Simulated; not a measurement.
```json
{"subject": "WS2 (layered bulk) (P6_3/mmc): band gap by G0W0 on HSE06", "lattice_ang": [[3.115, -0.0, 0.0], [-1.5575, 2.6977, 0.0], [0.0, 0.0, 11.7768]], "atoms": [["W", 0.3333, 0.6667, 0.25], ["S", 0.6667, 0.3333, 0.3835], ["S", 0.6667, 0.3333, 0.1165], ["W", 0.6667, 0.3333, 0.75], ["S", 0.3333, 0.6667, 0.8835], ["S", 0.3333, 0.6667, 0.6165]], "method": "G0W0 on HSE06, plane waves, PAW; PAW set soft_1 (and 1 further level or step)", "program": "unnamed code", "settings_of_one_run": "cutoff 420 eV, 9×9×2 k-mesh, PAW set soft 1, empty bands 191, screening cutoff 90 eV, screening contour deformation, QP bands (v2, c2), layers per cell 2", "cost": "2 runs, 1.8 min in all on 1 × NVIDIA H100 80GB HBM3 (shared by 6 runs) with 3 threads of AMD EPYC 7R13 (Zen 3), shared host (the runs of this entry)", "notes": "In doubt: masses and optical values from hybrid runs of this build are listed as unsure (in some of the runs), which bears on the screening that GW takes from such a start. The structure was relaxed with PBEsol-D3(BJ). Limits: no spin-orbit coupling.", "results": {"hse06_gap_over_mesh_and_listed_points": "1.201 eV, from k = Γ to k = (0.167, 0.167, 0.000)", "g0w0_hse06_gap_over_14_of_24_irreducible_mesh_points": "1.341 eV, from k = Γ to k = (0.111, 0.222, 0.000)", "gw_settings": "9×9×2 mesh, 191 empty bands, screening to 90 eV, PAW set soft_1 files", "known_limits": "finite bands, screening cutoff and k mesh; no spin-orbit coupling in G0W0"}}
```

[Paths, hosts, dates, memory and timing lines, banners, echoed tables and standing remarks are left out of the program output.]

[Logs are printed without paths, hosts, clocks, repeated set-up lines and the standing remarks that a program may print on its own settings, such as how far it seeks lower states.]

[Runs of the session that timed out or met a known fault of the program may be left out.]

[Cells called generated may have been cut or substituted from an entry of the Crystallography Open Database or the Materials Project.]

[Hosts, paths, dates, database ids (printed as entryN), source tags and the programs' standing remarks are cut or masked in the printed files.]
